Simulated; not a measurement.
# I on Nb(110), longbridge start, 2x2 cell: photoemission fingerprints

What would XPS and UPS show for I on Nb(110), longbridge start, 2x2 cell?

Calculated with an electronic-structure code; DFT, PBE, plane-wave PAW, default files, scalar-relativistic.

## (1) The starting structure

The cell holds 4 atoms: 4 Nb. Its edges and angles: a = 3.310 Å, b = 2.867 Å, c = 22.022 Å, α = 90.0°, β = 90.0°, γ = 54.7°. It derives from Nb. Vacuum lies along c.

## (2) The clean face

The clean face is the reference for what the added atoms change.

Contents of input.yaml:

```yaml
crystal:
  lattice:
    - [3.31, 0.0, 0.0]
    - [1.655, 2.3405234457, 0.0]
    - [0.0, 0.0, 22.0215703372]
  atoms:
    - { symbol: Nb, position: [0.0, 0.0, 0.659424833] }
    - { symbol: Nb, position: [0.5, 0.0, 0.553141611] }
    - { symbol: Nb, position: [0.0, 0.0, 0.446858389] }
    - { symbol: Nb, position: [0.5, 0.0, 0.340575167] }
kpoints:
  mp_grid: { grid: [16, 16, 1] }
scf:
  occupations: { method: fermi_dirac, width: 0.05 }
  n_extra_bands: 12
hamiltonian:
  xc: pbe
  pseudopotentials: { kind: paw }
output:
  forces: true
  write_potential: true
  volumetric_format: []
  dos:
    projected: true
    de: 0.05
    e_range: [-30, 12]
    method: { smearing: { sigma: 0.1, scheme: gaussian } }
efield:
  axis: 3
  dipole_correction: true
relax:
  f_tol: 0.03
  max_steps: 50
  constraints: [{ sites: [2, 3] }]
```

The run is started by

```
dft run input.yaml --threads 8 --pin off --max-ram 20480MiB --backend cpu --events-out ev --progress --plain --runs-dir out
```

Numbers of over 12 decimals in the logs are rounded to 6 here.

What it wrote:

```text
scf.n_extra_bands = 12 over 26 filled bands (N_el = 52.0): the run solves 38 bands
Engine: dft, aarch64-unknown-linux-gnu
Pseudopotentials: kind: paw
Pseudopotential: Nb, paw, valence charge 13, recommended cutoff 420 eV (normal), Nb.paw
Functional definition: PBE
  parameter kappa = 0.804
  parameter beta = 0.066725
  exchange = pbe_x(kappa = kappa, mu = beta*pi^2/3)
  correlation = pbe_c(beta = beta)
Crystal: 4 atoms, lattice volume = 170.604 Å³
Basis set: ecut = 420 eV, 3347 PW (Γ), exchange–correlation on 48×40×300 points (8 copies of the dense FFT grid, shifted against one another)
Bands: 38, of which v1, the nominal top of the filled ones, is band 26 counted from 1 (25 counted from 0)
Symmetry: 4 space group operations
k-points: 73 of 256
Non-local potential: Nb, projectors of the file, l = 0: 3, l = 1: 2, l = 2: 2, l = 3: 1
PAW form: soft (Blöchl's): semilocal exchange-correlation on the pseudo side does not see the compensation charge
PAW one-centre angular grid: Nb, 590 points (default); XC on 64 Gauss nodes
Initial density: superposition of atomic densities (neutral atoms: chi_scale 0, normalization atom), corrected by the library's trained network
Initial wavefunctions: pseudopotential atomic-orbital guess
Functional: x = pbe(κ = 0.804, μ = 0.219515), c = pbe(β = 0.066725)
SCF iter   1: F=—  HF=-18207.215434 eV  |F-HF|=—  |Δ(HF+E_count)|=         —  Δρ=1.05e-2  dr2=3.48e0  ethr=1.77e-3  p=0.000 e·Å  D=1.42e-13 V/Å  ΔV_dip=-0.00 eV  dr2_dipole=2.90e-6  V_vac-E_F(+/−)=4.88/4.88 eV  ⟨swp⟩=7.4  Hψ=11995  notcnv=0  defer=36
efield: sawtooth ramp at fractional position 0.9500 (placed from the atoms, in the widest stretch of the axis that holds none; the zero of the levels goes with the place), width 0.1000; the density the first Hamiltonian is built on has a dipole p = 0.000 e·Å; the dipole correction subtracts the counter field D = 1.42e-13 V/Å, which shifts the + side's vacuum level by -0.00 eV against the − side's; the planar-averaged density in the ramp window peaks in size at 2.9e-5 e/Å³
preconditioner: auto → LDOS  [metal: Δε(μ)=0.003 eV  Ē_g=4.469 eV  σ=0.050 eV  W_gap=0.01  n_scr=14 (ndim 8)  ℏωp=12.7 eV  f_vac=0.492  D(μ)=4.91/eV (n_scr^D=16)  β→1.0]
SCF iter   2: F=—  HF=-18207.107962 eV  |F-HF|=—  |Δ(HF+E_count)|=   1.07e-1  Δρ=3.13e-3  dr2=1.68e-1  ethr=1.77e-3  p=-0.000 e·Å  D=-4.60e-7 V/Å  ΔV_dip=0.00 eV  dr2_dipole=1.10e-6  V_vac-E_F(+/−)=4.48/4.48 eV  ⟨swp⟩=1.9  Hψ=3644  notcnv=0  defer=169
SCF iter   3: F=—  HF=-18207.104222 eV  |F-HF|=—  |Δ(HF+E_count)|=   3.74e-3  Δρ=7.89e-4  dr2=1.03e-2  ethr=3.22e-4  p=-0.000 e·Å  D=-2.35e-6 V/Å  ΔV_dip=0.00 eV  dr2_dipole=1.99e-7  V_vac-E_F(+/−)=4.55/4.55 eV  ⟨swp⟩=2.0  Hψ=3087  notcnv=0  defer=239
SCF iter   4: F=—  HF=-18207.103559 eV  |F-HF|=—  |Δ(HF+E_count)|=   6.63e-4  Δρ=1.85e-4  dr2=1.20e-4  ethr=1.97e-5  p=0.000 e·Å  D=6.91e-7 V/Å  ΔV_dip=-0.00 eV  dr2_dipole=2.98e-9  V_vac-E_F(+/−)=4.53/4.53 eV  ⟨swp⟩=2.0  Hψ=3257  notcnv=0  defer=240
iter 5 did not close the SCF: its close was put off for the readings that it lacked (scf_convergence_deferred on its scf_iter line)
SCF iter   5: F=-18207.103558 eV  HF=-18207.103557 eV  |F-HF|=1.06e-6  |Δ(HF+E_count)|=   2.18e-6  Δρ=3.83e-5  dr2=4.32e-6  ethr=2.30e-7  p=0.000 e·Å  D=3.86e-7 V/Å  ΔV_dip=-0.00 eV  dr2_dipole=1.71e-10  V_vac-E_F(+/−)=4.53/4.53 eV  ⟨swp⟩=2.0  Hψ=3462  notcnv=0  defer=238
SCF iter   6: F=-18207.103560 eV  HF=-18207.103561 eV  |F-HF|=5.83e-7  |Δ(HF+E_count)|=   3.66e-6  Δρ=1.23e-5  dr2=1.02e-6  ethr=8.30e-9  p=0.000 e·Å  D=3.00e-7 V/Å  ΔV_dip=-0.00 eV  dr2_dipole=1.96e-12  V_vac-E_F(+/−)=4.53/4.53 eV  ⟨swp⟩=13.8  Hψ=23630  notcnv=0
SCF 1 converged in 6 iterations: F = -18207.103560 eV  dr2 = 1.02e-6
  greatest PAW one-centre occupation: 0.998 electrons in one spin orbital (limit 2), on the Nb atom at site 1 (counted from 0), in its partial waves of l = 0
relax step   1: F+E_penalty+E_count = -18207.10356019 eV  Δ(F+E_penalty+E_count) = +0.000e0 eV  max|allowed force component| = 4.081e-1 eV/Å  Δτ_max = 0.0000 Å  (6 SCF iters, dr2 threshold 2.25e-5 eV, accepted)
Initial density: handed on by an earlier stage of this run
Initial wavefunctions: those handed on with the density
iter 1 solved again at ethr=1.91e-3 eV; its pass at ethr=3.10e-3 eV (dr2=9.96e-1 eV) is discarded
SCF iter   1: F=—  HF=-18207.172202 eV  |F-HF|=—  |Δ(HF+E_count)|=         —  Δρ=1.13e-2  dr2=9.46e-1  ethr=1.91e-3  p=0.000 e·Å  D=2.69e-7 V/Å  ΔV_dip=-0.00 eV  dr2_dipole=9.20e-3  V_vac-E_F(+/−)=4.57/4.57 eV  ⟨swp⟩=1.0  Hψ=10262  notcnv=0  defer=191
efield: sawtooth ramp at fractional position 0.9500 (handed on by an earlier solve), width 0.1000; the density the first Hamiltonian is built on has a dipole p = 0.000 e·Å; the dipole correction subtracts the counter field D = 2.69e-7 V/Å, which shifts the + side's vacuum level by -0.00 eV against the − side's; the planar-averaged density in the ramp window peaks in size at 8.9e-6 e/Å³
preconditioner: auto → LDOS  [metal: Δε(μ)=0.016 eV  Ē_g=4.562 eV  σ=0.050 eV  W_gap=0.08  n_scr=14 (ndim 8)  ℏωp=12.7 eV  f_vac=0.498  D(μ)=4.79/eV (n_scr^D=14)  β→1.0]
SCF iter   2: F=—  HF=-18207.121773 eV  |F-HF|=—  |Δ(HF+E_count)|=   5.04e-2  Δρ=5.05e-3  dr2=1.87e-1  ethr=1.82e-3  p=0.012 e·Å  D=1.24e-2 V/Å  ΔV_dip=-0.27 eV  dr2_dipole=1.62e-3  V_vac-E_F(+/−)=4.26/4.53 eV  ⟨swp⟩=2.2  Hψ=3834  notcnv=0  defer=194
SCF iter   3: F=—  HF=-18207.107788 eV  |F-HF|=—  |Δ(HF+E_count)|=   1.40e-2  Δρ=1.83e-3  dr2=2.53e-2  ethr=3.59e-4  p=0.005 e·Å  D=4.81e-3 V/Å  ΔV_dip=-0.11 eV  dr2_dipole=1.66e-3  V_vac-E_F(+/−)=4.44/4.55 eV  ⟨swp⟩=2.8  Hψ=4238  notcnv=0  defer=235
SCF iter   4: F=—  HF=-18207.104446 eV  |F-HF|=—  |Δ(HF+E_count)|=   3.34e-3  Δρ=3.85e-4  dr2=5.27e-4  ethr=4.86e-5  p=0.005 e·Å  D=5.75e-3 V/Å  ΔV_dip=-0.13 eV  dr2_dipole=1.27e-5  V_vac-E_F(+/−)=4.42/4.54 eV  ⟨swp⟩=2.4  Hψ=4315  notcnv=0  defer=248
SCF iter   5: F=—  HF=-18207.104356 eV  |F-HF|=—  |Δ(HF+E_count)|=   8.96e-5  Δρ=1.10e-4  dr2=3.97e-5  ethr=1.01e-6  p=0.005 e·Å  D=5.71e-3 V/Å  ΔV_dip=-0.13 eV  dr2_dipole=2.86e-6  V_vac-E_F(+/−)=4.42/4.54 eV  ⟨swp⟩=2.5  Hψ=3863  notcnv=0  defer=249
SCF iter   6: F=-18207.104366 eV  HF=-18207.104372 eV  |F-HF|=5.31e-6  |Δ(HF+E_count)|=   1.54e-5  Δρ=3.19e-5  dr2=6.20e-6  ethr=2.00e-8  p=0.005 e·Å  D=5.53e-3 V/Å  ΔV_dip=-0.12 eV  dr2_dipole=2.10e-6  V_vac-E_F(+/−)=4.42/4.54 eV  ⟨swp⟩=17.6  Hψ=24575  notcnv=0
SCF 2 converged in 6 iterations: F = -18207.104366 eV  dr2 = 6.20e-6
  Residual-converged pass: ⟨swp⟩=1.0  Hψ=3066  notcnv=0  max |occ|·‖R‖ = 7.0e-9 eV (tolerance 1.0e-8 eV)  dr2=6.20e-6  dr2_onsite=3.36e-8  max |Δocc| = 4.2e-10
relax step   2: F+E_penalty+E_count = -18207.10436626 eV  Δ(F+E_penalty+E_count) = -8.061e-4 eV  max|allowed force component| = 5.159e-1 eV/Å  Δτ_max = 0.1926 Å  (6 SCF iters, dr2 threshold 1.04e-5 eV, accepted)
iter 1 solved again at ethr=4.84e-4 eV; its pass at ethr=3.10e-3 eV (dr2=2.52e-1 eV) is discarded
SCF iter   1: F=—  HF=-18207.143812 eV  |F-HF|=—  |Δ(HF+E_count)|=         —  Δρ=5.45e-3  dr2=2.55e-1  ethr=4.84e-4  p=0.005 e·Å  D=5.53e-3 V/Å  ΔV_dip=-0.12 eV  dr2_dipole=3.56e-3  V_vac-E_F(+/−)=4.40/4.52 eV  ⟨swp⟩=1.5  Hψ=9172  notcnv=0  defer=232
efield: sawtooth ramp at fractional position 0.9500 (handed on by an earlier solve), width 0.1000; the density the first Hamiltonian is built on has a dipole p = 0.005 e·Å; the dipole correction subtracts the counter field D = 5.53e-3 V/Å, which shifts the + side's vacuum level by -0.12 eV against the − side's; the planar-averaged density in the ramp window peaks in size at 6.3e-6 e/Å³
preconditioner: auto → LDOS  [metal: Δε(μ)=0.012 eV  Ē_g=4.486 eV  σ=0.050 eV  W_gap=0.06  n_scr=14 (ndim 8)  ℏωp=12.7 eV  f_vac=0.494  D(μ)=5.45/eV (n_scr^D=36)  β→1.0]
SCF iter   2: F=—  HF=-18207.130360 eV  |F-HF|=—  |Δ(HF+E_count)|=   1.35e-2  Δρ=1.94e-3  dr2=1.78e-2  ethr=4.84e-4  p=-0.000 e·Å  D=-1.48e-4 V/Å  ΔV_dip=0.00 eV  dr2_dipole=6.94e-6  V_vac-E_F(+/−)=4.55/4.55 eV  ⟨swp⟩=2.2  Hψ=3440  notcnv=0  defer=232
SCF iter   3: F=—  HF=-18207.129131 eV  |F-HF|=—  |Δ(HF+E_count)|=   1.23e-3  Δρ=9.44e-4  dr2=7.11e-3  ethr=3.42e-5  p=0.003 e·Å  D=3.26e-3 V/Å  ΔV_dip=-0.07 eV  dr2_dipole=8.46e-4  V_vac-E_F(+/−)=4.46/4.54 eV  ⟨swp⟩=3.3  Hψ=5442  notcnv=0  defer=234
SCF iter   4: F=—  HF=-18207.128123 eV  |F-HF|=—  |Δ(HF+E_count)|=   1.01e-3  Δρ=2.94e-4  dr2=6.74e-4  ethr=1.37e-5  p=0.003 e·Å  D=2.72e-3 V/Å  ΔV_dip=-0.06 eV  dr2_dipole=9.12e-5  V_vac-E_F(+/−)=4.48/4.54 eV  ⟨swp⟩=1.9  Hψ=3340  notcnv=0  defer=235
SCF iter   5: F=—  HF=-18207.128085 eV  |F-HF|=—  |Δ(HF+E_count)|=   3.77e-5  Δρ=5.31e-5  dr2=2.83e-5  ethr=1.30e-6  p=0.002 e·Å  D=2.55e-3 V/Å  ΔV_dip=-0.06 eV  dr2_dipole=5.80e-6  V_vac-E_F(+/−)=4.48/4.54 eV  ⟨swp⟩=2.1  Hψ=3300  notcnv=0  defer=235
SCF iter   6: F=-18207.128085 eV  HF=-18207.128086 eV  |F-HF|=8.02e-7  |Δ(HF+E_count)|=   5.49e-7  Δρ=1.38e-5  dr2=1.02e-6  ethr=3.20e-8  p=0.002 e·Å  D=2.60e-3 V/Å  ΔV_dip=-0.06 eV  dr2_dipole=3.11e-7  V_vac-E_F(+/−)=4.48/4.54 eV  ⟨swp⟩=16.8  Hψ=23309  notcnv=0
SCF 3 converged in 6 iterations: F = -18207.128085 eV  dr2 = 1.02e-6
relax step   3: F+E_penalty+E_count = -18207.12808502 eV  Δ(F+E_penalty+E_count) = -2.372e-2 eV  max|allowed force component| = 1.889e-2 eV/Å  Δτ_max = 0.0912 Å  (6 SCF iters, dr2 threshold 1.66e-5 eV, accepted)
iter 1 solved again at ethr=1.95e-9 eV; its pass at ethr=3.10e-3 eV (dr2=1.01e-6 eV) is discarded
SCF iter   1: F=—  HF=-18207.128060 eV  |F-HF|=—  |Δ(HF+E_count)|=         —  Δρ=1.38e-5  dr2=1.01e-6  ethr=1.95e-9  p=0.002 e·Å  D=2.60e-3 V/Å  ΔV_dip=-0.06 eV  dr2_dipole=3.09e-7  V_vac-E_F(+/−)=4.48/4.54 eV  ⟨swp⟩=1.0  Hψ=7300  notcnv=0
efield: sawtooth ramp at fractional position 0.9500 (handed on by an earlier solve), width 0.1000; the density the first Hamiltonian is built on has a dipole p = 0.002 e·Å; the dipole correction subtracts the counter field D = 2.60e-3 V/Å, which shifts the + side's vacuum level by -0.06 eV against the − side's; the planar-averaged density in the ramp window peaks in size at 6.4e-6 e/Å³
preconditioner: auto → LDOS  [metal: Δε(μ)=0.029 eV  Ē_g=4.486 eV  σ=0.050 eV  W_gap=0.14  n_scr=14 (ndim 8)  ℏωp=12.7 eV  f_vac=0.494  D(μ)=5.21/eV (n_scr^D=28)  β→1.0]
SCF iter   2: F=—  HF=-18207.128086 eV  |F-HF|=—  |Δ(HF+E_count)|=   2.62e-5  Δρ=9.91e-6  dr2=6.47e-7  ethr=1.95e-9  p=0.002 e·Å  D=2.60e-3 V/Å  ΔV_dip=-0.06 eV  dr2_dipole=8.67e-8  V_vac-E_F(+/−)=4.48/4.54 eV  ⟨swp⟩=2.3  Hψ=4093  notcnv=0
SCF iter   3: F=-18207.128086 eV  HF=-18207.128086 eV  |F-HF|=5.06e-8  |Δ(HF+E_count)|=   3.89e-8  Δρ=2.74e-6  dr2=5.70e-8  ethr=1.92e-10  p=0.002 e·Å  D=2.62e-3 V/Å  ΔV_dip=-0.06 eV  dr2_dipole=2.22e-8  V_vac-E_F(+/−)=4.48/4.54 eV  ⟨swp⟩=9.8  Hψ=19825  notcnv=0
SCF 4 converged in 3 iterations: F = -18207.128086 eV  dr2 = 5.70e-8
relax step   4: F+E_penalty+E_count = -18207.12808600 eV  Δ(F+E_penalty+E_count) = -9.780e-7 eV  max|allowed force component| = 1.875e-2 eV/Å  Δτ_max = 0.0000 Å  (3 SCF iters, accepted)
NSCF: frozen V_eff on 73 k-points
the band table was solved once a step of the walk had ended and its energy, with any forces and stress, was formed, with the checks that follow a solve (14236 applications of the Hamiltonian). They found nothing against the state; the energy, forces and stress were not computed again (output.eigenvalues in the input reference)
WARN: The output density's exchange-correlation potential varies sharply where the density is thin. Do not read a vacuum level from v_tot or v_xc, or from such a field of the output density. On a cell that repeats whose density bears no net charge and no dipole along the vacuum's axis use v_es (v_loc + v_h of the components); under efield.dipole_correction with no amplitude use v_es + v_field, which holds any externa [...]
SCF converged after 3 iterations
Free energy (F): -18207.128086 eV
Harris-Foulkes:  -18207.128086 eV  (|F-HF|=5.06e-8)
Internal energy: -18207.084410 eV  (E = F + TS)
E sigma→0 (E₀):  -18207.106248 eV
Entropy (-TS):   -0.043676 eV (-10.919 meV/atom)
Fermi energy:    5.103069 eV
Dipole field:    D = 0.002407 V/Å  (p = 0.002270 e·Å, saw-weighted, corrected)
Work function:   Φ+ = 4.4815 eV   Φ− = 4.5345 eV
Levels:          The Fermi level and band energies are counted from a zero that moves with the ramp; work functions are not
--- Per-component energies (eV) ---
  E_band       = -934.143981
  E_kinetic    = 1574.491829
  E_local      = -42885.475267  (includes V_loc(G=0)·N_el)
  E_nonlocal   = 481.648018
  E_hartree    = 20586.978599
  E_xc         = -699.150896
  E_vxc        = -847.723706  (∫ρ·V_xc dr)
  E_paw        = -12293.976255  (= ΣΔE_a)
  E_vpaw       = -431.038016  (= ΣTr[D̂ρ^β])
  E_aug_tail   = 0.000026  (compensation charges beyond the density's cutoff)
  E_efield     = 0.000003  (sawtooth field / dipole correction)
  E_vefield    = 0.002798  (∫n·V_field dr)
  E_ewald      = 15028.399534
  E_smearing   = -0.043676  (= −TS)
  E_closure    = -0.000000  (closes the sum)
  Σ components = -18207.128086   (vs F -18207.128086, Δ=0.00e0)
--- Forces (eV/Å), atoms counted from 1 ---
  atom   1  Nb     0.00000000     0.00000000     0.01341334
  atom   2  Nb     0.00000000    -0.00000000    -0.01874594
  atom   3  Nb     0.00000000    -0.00000000    -0.44294181
  atom   4  Nb     0.00000000     0.00000000     0.44835749
  max |Σ_I F_I| component: 8.31e-5 eV/Å
--- Band table (eV; the first three rows and the last of 73) ---
  k-point 0: bands = [... 22 lower, 4.5642, 4.6255, 4.7963, 5.1996, 5.3026, 5.6885, 5.7676, 6.8096, ... 8 higher]
  k-point 1: bands = [... 22 lower, 4.6241, 4.7066, 4.8528, 5.2880, 5.3458, 5.5984, 5.6077, 6.3471, ... 8 higher]
  k-point 2: bands = [... 22 lower, 4.5666, 4.9256, 5.0520, 5.1626, 5.2192, 5.4645, 5.5752, 5.7569, ... 8 higher]
  k-point 72: bands = [... 22 lower, 3.9948, 4.4507, 4.5160, 4.5972, 5.1601, 5.1754, 5.3398, 6.8803, ... 8 higher]
--- Relaxed structure (4 steps of the walk, 4 accepted, 0 SCFs on fresh bases) ---
  F+E_penalty+E_count = -18207.12808600 eV   max|allowed force component| = 1.875e-2 eV/Å
  atoms:
    - { symbol: Nb, position: [1.2027481252796598e-18, -2.4054962505593196e-18, 0.654819] }
    - { symbol: Nb, position: [0.5, 2.892983503789713e-19, 0.553696] }
    - { symbol: Nb, position: [0.0, 0.0, 0.446858389] }
    - { symbol: Nb, position: [0.5, 0.0, 0.340575167] }
```

It took 15 s on 8 threads of Arm Neoverse V2, shared host; peak memory 0.86 GiB.

The steps of the relaxation:

| step | energy less that of the first step (eV) | largest force component (eV/Å) |
| --- | --- | --- |
| 1 | 0.0000 | 0.4081 |
| 2 | -0.0008 | 0.5159 |
| 3 | -0.0245 | 0.0189 |
| 4 | -0.0245 | 0.0187 |

Forces are held to the 4 operations that the run works with; a distortion that breaks them can't arise in this run.

The atoms that moved most (Å):

| atom | dx | dy | dz | length |
| --- | --- | --- | --- | --- |
| Nb1 | 0.000 | 0.000 | -0.101 | 0.101 |
| Nb2 | 0.000 | 0.000 | 0.012 | 0.012 |

Final coordinates:

```cif
data_structure
_symmetry_space_group_name_H-M 'P 1'
_symmetry_Int_Tables_number 1
_cell_length_a 3.3100
_cell_length_b 2.8665
_cell_length_c 22.0216
_cell_angle_alpha 90.000
_cell_angle_beta 90.000
_cell_angle_gamma 54.736
_cell_volume 170.60
loop_
_atom_site_label
_atom_site_type_symbol
_atom_site_fract_x
_atom_site_fract_y
_atom_site_fract_z
_atom_site_occupancy
Nb1 Nb 0.00000 0.00000 0.65482 1
Nb2 Nb 0.50000 0.00000 0.55370 1
Nb3 Nb 0.00000 0.00000 0.44686 1
Nb4 Nb 0.50000 0.00000 0.34058 1
```

Numbers from this step:

```
free energy                                    : -18207.1281 eV
energy at zero smearing                        : -18207.1062 eV
smearing term TS                               : 0.04368 eV
Fermi energy                                   : 5.103 eV
symmetry operations                            : 4
zero of energy                                 : Fermi level
share of occupied states in no projected shell : 0.0074 of the occupied states in the window
DOS at the Fermi level                         : 5.204 states/eV/cell
work function, upper face                      : 4.479 eV
work function, lower face                      : 4.537 eV
```

Maxima picked by a test of local sharpness, so broad peaks and shoulders can be missing; peaks within 0.45 eV of a curve's cut are left out. Valence peaks, by row:

| photon energy (eV) | binding energy (eV) | height (% of the maximum within 13 eV) | main shell | its share (%) |
| --- | --- | --- | --- | --- |
| 21.2 | 2.55 | 68.09 | Nb 4d | 99.87 |
| 21.2 | 1.4 | 100 | Nb 4d | 99.95 |
| 21.2 | 0.5 | 84.61 | Nb 4d | 99.88 |
| 60 | 2.55 | 70.64 | Nb 4d | 96.95 |
| 60 | 1.4 | 100 | Nb 4d | 99.47 |
| 60 | 0.55 | 91.68 | Nb 4d | 97.85 |
| 1487 | 2.55 | 70.96 | Nb 4d | 94.39 |
| 1487 | 1.4 | 100 | Nb 4d | 99.01 |
| 1487 | 0.5 | 86.25 | Nb 4d | 95.93 |
| 8048 | 2.65 | 94.36 | Nb 4d | 55.16 |
| 8048 | 1.35 | 88.65 | Nb 4d | 89.63 |
| 8048 | 0.5 | 100 | Nb 4d | 66.41 |

From the Fermi level. Table of planar mean, electrostatic potential by z:

| z (Å) | planar mean, electrostatic potential (eV) |
| --- | --- |
| 0.0 | 4.51 |
| 0.5 | 4.52 |
| 1.0 | 4.53 |
| 1.5 | 4.54 |
| 2.0 | 4.54 |
| 2.5 | 4.54 |
| 3.0 | 4.54 |
| 3.5 | 4.53 |
| 4.0 | 4.51 |
| 4.5 | 4.47 |
| 5.0 | 4.31 |
| 5.5 | 3.84 |
| 6.0 | 2.46 |
| 6.5 | -1.64 |
| 7.0 | -13.3 |
| 7.5 | -21.6 |
| 8.0 | -12.9 |
| 8.5 | -1.81 |
| 9.0 | -4.12 |
| 9.5 | -17.0 |
| 10.0 | -20.4 |
| 10.5 | -8.39 |
| 11.0 | -1.02 |
| 11.5 | -7.48 |
| 12.0 | -19.8 |
| 12.5 | -17.8 |
| 13.0 | -5.12 |
| 13.5 | -3.20 |
| 14.0 | -15.1 |
| 14.5 | -21.4 |
| 15.0 | -11.1 |
| 15.5 | -0.662 |
| 16.0 | 2.75 |
| 16.5 | 3.90 |
| 17.0 | 4.29 |
| 17.5 | 4.42 |
| 18.0 | 4.46 |
| 18.5 | 4.47 |
| 19.0 | 4.48 |
| 19.5 | 4.48 |
| 20.0 | 4.48 |
| 20.5 | 4.48 |
| 21.0 | 4.48 |
| 21.5 | 4.49 |

Recipe: projected DOS times atomic cross section and asymmetry factor (unpolarised light, 60° from the beam), occupied states only, Fermi edge at 300 K, a Lorentzian width of 0.1 eV growing by 0 eV per eV of binding energy, and a resolution of 0.35 eV. Each atom is damped by exp[−depth/(λ cos θ)], θ = 60° from the normal, λ from the universal curve. Curves are cut 10 eV under the photon energy, above any shell that the free atom's threshold puts out of reach, or at the lower edge of the window: 11.2 eV at 21.2 eV, 30 eV at 60 eV, 30 eV at 1486.7 eV and 30 eV at 8047.8 eV. Matrix elements of the solid and inelastic losses aren't modelled, nor non-dipole terms, which matter above 3 keV.

Share of each shell in the spectrum's area (%), by photon energy:

| shell | 21.2 eV | 60 eV | 1486.7 eV | 8047.8 eV |
| --- | --- | --- | --- | --- |
| Nb 5s | 0.1 | 2.1 | 2.9 | 11.1 |
| Nb 4p | 0.0 | 22.9 | 44.2 | 72.6 |
| Nb 4d | 99.9 | 75.0 | 52.8 | 16.1 |

The window's lower edge cuts through Nb 4p, so the shares at energies that reach it are artefacts of the cut.

At the Fermi level the DOS is 5.20 states/eV a cell, and on the broadened curves Nb 4d holds 85 % of the total there.

[end of part 1 of 4]

[Logs are printed without paths, hosts, clocks, repeated set-up lines and the standing remarks that a program may print on its own settings, such as how far it seeks lower states.]

[Hosts, paths, dates, database ids (printed as entryN), source tags and the programs' standing remarks are cut or masked in the printed files.]

[Maps of the electrostatic potential energy from the program leave out the sawtooth potential of an applied field or a dipole correction, so their vacuum need not be flat; work functions include it.]
